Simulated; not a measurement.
# Converging the field response of a MgSe (001) film, part 3 of 3

Aim: a convergence study of the equivalent conductor thickness of a MgSe (001) film, with the cost of each setting.

Plane-wave DFT, PBE, built-in PAW (the session's first sound run).

So far, equivalent conductor thickness p/(ε₀AE) (Å): step 2 (single point, setting first choice, PBE) 12.3; step 16 (single point, box 28.9 Å (run 5), PBE) 12.2; step 17 (run, box 28.9 Å (run 7), PBE) 12.3; step 18 (single point, box 28.9 Å (run 6), PBE) 12.3; step 19 (LDA) 12.3.

### Step 20. Run, box 28.9 Å (run 9)

This step: plane-wave DFT, r2SCAN, built-in PAW.

input.yaml

```yaml
crystal:
  lattice:
    - [3.86080303, 0.0, 0.0]
    - [0.0, 3.86080303, 0.0]
    - [0.0, 0.0, 28.92]
  atoms:
    - { symbol: Mg, position: [0.5, 0.5, 0.3112033195] }
    - { symbol: Se, position: [0.0, 0.0, 0.3112033195] }
    - { symbol: Mg, position: [0.0, 0.0, 0.4056016598] }
    - { symbol: Se, position: [0.5, 0.5, 0.4056016598] }
    - { symbol: Mg, position: [0.5, 0.5, 0.5] }
    - { symbol: Se, position: [0.0, 0.0, 0.5] }
    - { symbol: Mg, position: [0.0, 0.0, 0.5943983402] }
    - { symbol: Se, position: [0.5, 0.5, 0.5943983402] }
    - { symbol: Mg, position: [0.5, 0.5, 0.6887966805] }
    - { symbol: Se, position: [0.0, 0.0, 0.6887966805] }
kpoints:
  mp_grid: { grid: [8, 8, 1] }
hamiltonian:
  xc: r2scan
scf:
  occupations: { method: fixed }
  convergence: { dr2_threshold: 1.0e-10 }
efield:
  axis: 3
  dipole_correction: true
  ramp_position: 0.97
  ramp_width: 0.06
  amplitude: 0.1
output:
  write_potential: true
  write_density: true
  volumetric_format: npy
```

Launch:

```
dft run input.yaml --threads 4 --pin off --max-ram 6144MiB --backend cpu --events-out ev --progress --plain --runs-dir out
```

Numbers of over 12 decimals in the logs are rounded to 6 here.

Log:

```text
[...]
Crystal: 10 atoms, lattice volume = 431.076 Å³
Basis set: ecut = 500 eV, 10805 PW (Γ), exchange–correlation on 120×120×864 points (64 copies of the dense FFT grid, shifted against one another)
Bands: 78, of which v1, the nominal top of the filled ones, is band 65 counted from 1 (64 counted from 0)
Symmetry: 8 space group operations
k-points: 15 of 64
[...]
k-point 0: bands = [... 61 lower, 0.5151, 0.5151, 0.9204, 0.9204, 3.6713, 3.9988, 4.1397, 4.8783, ... 9 higher]
  k-point 1: bands = [... 61 lower, 0.5157, 0.5433, 0.7993, 0.9186, 4.1630, 4.3622, 4.5264, 5.1874, ... 9 higher]
  k-point 2: bands = [... 61 lower, 0.4914, 0.5618, 0.5966, 0.8820, 4.6826, 4.9246, 5.0980, 5.7362, ... 9 higher]
  k-point 14: bands = [... 61 lower, -0.9880, -0.9713, -0.4032, -0.1896, 3.1610, 3.5387, 4.2550, 5.0040, ... 9 higher]
[key lines of the parts left out:]
SCF converged after 11 iterations
Free energy (F): -37036.399381 eV
Fermi energy:    0.920374 eV
Dipole field:    D = 0.041524 V/Å  (p = 0.098921 e·Å, saw-weighted, corrected)
```

The job ended after 18 s (4 threads of Intel Xeon Platinum 8559C (Emerald Rapids), shared host; peak memory 2.2 GiB).

The dipole corresponds to a conductor 12.009 Å thick, -2.46 % from the first choice, at 1.7 times its CPU time.

### Step 21. Run, box 28.9 Å (run 10)

This step: plane-wave DFT, PBE, norm-conserving.

Edit input.yaml of step 20 so:

```diff
@@ -19,3 +19,4 @@
 hamiltonian:
-  xc: r2scan
+  xc: pbe
+  pseudopotentials: { kind: nc }
 scf:
```

Log:

```text
[...]
Crystal: 10 atoms, lattice volume = 431.076 Å³
Basis set: ecut = 1170.089609 eV, 39029 PW (Γ)
Bands: 78, of which v1, the nominal top of the filled ones, is band 65 counted from 1 (64 counted from 0)
Symmetry: 8 space group operations
k-points: 15 of 64
[...]
k-point 0: bands = [... 61 lower, 0.8860, 0.8860, 1.2847, 1.2847, 3.2955, 3.6949, 3.8187, 4.6099, ... 9 higher]
  k-point 1: bands = [... 61 lower, 0.8649, 0.9164, 1.1622, 1.2862, 3.8649, 4.0852, 4.2267, 4.9200, ... 9 higher]
  k-point 2: bands = [... 61 lower, 0.8702, 0.9322, 0.9763, 1.2578, 4.4544, 4.6411, 4.8429, 5.4630, ... 9 higher]
  k-point 14: bands = [... 61 lower, -0.5859, -0.5859, -0.0443, 0.1764, 2.8831, 3.2862, 3.9831, 4.7452, ... 9 higher]
[key lines of the parts left out:]
SCF converged after 13 iterations
Free energy (F): -24587.985043 eV
Fermi energy:    1.286180 eV
Dipole field:    D = 0.042559 V/Å  (p = 0.101387 e·Å, saw-weighted, corrected)
```

It took 41 s on 4 threads; peak memory 4.2 GiB.

The dipole corresponds to a conductor 12.308 Å thick, -0.03 % from the first choice, at 4.0 times its CPU time.

### Step 22. Run, box 28.9 Å (run 11)

This step: plane-wave DFT, PBE, JTH PAW.

Edit input.yaml of step 21 so:

```diff
@@ -20,3 +20,3 @@
   xc: pbe
-  pseudopotentials: { kind: nc }
+  pseudopotentials: { kind: paw, source: jth }
 scf:
```

Log:

```text
[...]
k-point 0: bands = [... 36 lower, 0.2723, 0.2723, 0.6732, 0.6732, 2.6766, 3.0712, 3.1994, 3.9878, ... 6 higher]
  k-point 1: bands = [... 36 lower, 0.2524, 0.3028, 0.5502, 0.6746, 3.2438, 3.4634, 3.6068, 4.2979, ... 6 higher]
  k-point 2: bands = [... 36 lower, 0.2575, 0.3191, 0.3628, 0.6460, 3.8319, 4.0182, 4.2199, 4.8416, ... 6 higher]
  k-point 14: bands = [... 36 lower, -1.1988, -1.1988, -0.6635, -0.4411, 2.2510, 2.6553, 3.3567, 4.1224, ... 6 higher]
[key lines of the parts left out:]
SCF converged after 13 iterations
Free energy (F): -22510.071085 eV
Fermi energy:    0.674619 eV
Dipole field:    D = 0.042594 V/Å  (p = 0.101471 e·Å, saw-weighted, corrected)
```

It took 17 s on 4 threads; peak memory 2.6 GiB; 68 s of CPU time.

The dipole corresponds to a conductor 12.318 Å thick, +0.05 % from the first choice, at 1.7 times its CPU time.

### Step 23. Comparing the runs

Times are for 4 threads of Intel Xeon Platinum 8559C (Emerald Rapids), shared host. Results by setting:

| no. | setting | equivalent conductor thickness p/(ε₀AE) (Å) | time | memory (GiB) |
| --- | --- | --- | --- | --- |
| 1 | first choice | 12.31 | 12 s | 1.4 |
| 2 | cutoff 250 eV | 12.30 | 4.7 s | 0.85 |
| 3 | cutoff 330 eV | 12.31 | 6.7 s | 1.1 |
| 4 | cutoff 600 eV | 12.31 | 16 s | 2.0 |
| 5 | mesh 1x1 | 13.45 | 0.96 s | 0.58 |
| 6 | mesh 2x2 | 12.70 | 1.5 s | 0.86 |
| 7 | mesh 4x4 | 12.33 | 3.8 s | 1.1 |
| 8 | mesh 16x16 | 12.31 | 30 s | 2.1 |
| 9 | vacuum 10 Å | 12.29 | 6.5 s | 1.1 |
| 10 | vacuum 14 Å | 12.31 | 8.4 s | 1.2 |
| 11 | vacuum 26 Å | 12.31 | 12 s | 1.6 |
| 12 | field 0.005 V/Å | 12.31 | 9.7 s | 1.4 |
| 13 | field 0.03 V/Å | 12.31 | 9.6 s | 1.4 |
| 14 | field 0.3 V/Å | 12.32 | 9.9 s | 1.4 |
| 15 | SCF threshold 1e-04 eV | 12.23 | 8.1 s | 1.4 |
| 16 | SCF threshold 1e-06 eV | 12.32 | 8.5 s | 1.4 |
| 17 | SCF threshold 1e-08 eV | 12.31 | 8.9 s | 1.4 |
| 18 | LDA, built-in PAW (420 eV) | 12.35 | 9 s | 1.4 |
| 19 | r2SCAN, built-in PAW (500 eV) | 12.01 | 18 s | 2.2 |
| 20 | PBE, norm-conserving (1170 eV) | 12.31 | 41 s | 4.2 |
| 21 | PBE, JTH PAW (900 eV) | 12.32 | 17 s | 2.6 |

### Step 24. What came out

| Quantity | Value |
| --- | --- |
| equivalent conductor thickness, first choice | 12.31 Å |
| equivalent conductor thickness, cutoff 600 eV | 12.31 Å |
| equivalent conductor thickness, mesh 1x1 | 13.45 Å |
| equivalent conductor thickness, mesh 2x2 | 12.70 Å |
| equivalent conductor thickness, vacuum 26 Å | 12.31 Å |
| equivalent conductor thickness, LDA, built-in PAW (420 eV) | 12.35 Å |
| equivalent conductor thickness, r2SCAN, built-in PAW (500 eV) | 12.01 Å |

The first choice gives 12.31 Å. Numerical settings off by more than 1 % against it: mesh 1x1 (+9.2 %) and mesh 2x2 (+3.1 %). The cheapest single change that stays within 0.5 % is mesh 4x4, at 35 % of the CPU time. Functionals and files move it by +0.3 % (LDA, built-in PAW (420 eV)), -2.5 % (r2SCAN, built-in PAW (500 eV)), under 0.1 % (PBE, norm-conserving (1170 eV)) and under 0.1 % (PBE, JTH PAW (900 eV)). The film is symmetric and its atoms are held, so the dipole is the electronic response to the field alone. Times of a few seconds on a shared host rank the settings only roughly. In 2 runs of the series (cutoff 250 eV and vacuum 10 Å) the program warns that electrons reach the sawtooth's ramp, which makes dipole and work function less sure.

[Logs are printed without paths, hosts, clocks, repeated set-up lines and the standing remarks that a program may print on its own settings, such as how far it seeks lower states.]

[Hosts, paths, dates, database ids (printed as entryN), source tags and the programs' standing remarks are cut or masked in the printed files.]

[Maps of the electrostatic potential energy from the program leave out the sawtooth potential of an applied field or a dipole correction, so their vacuum need not be flat; planar profiles and work functions include it.]
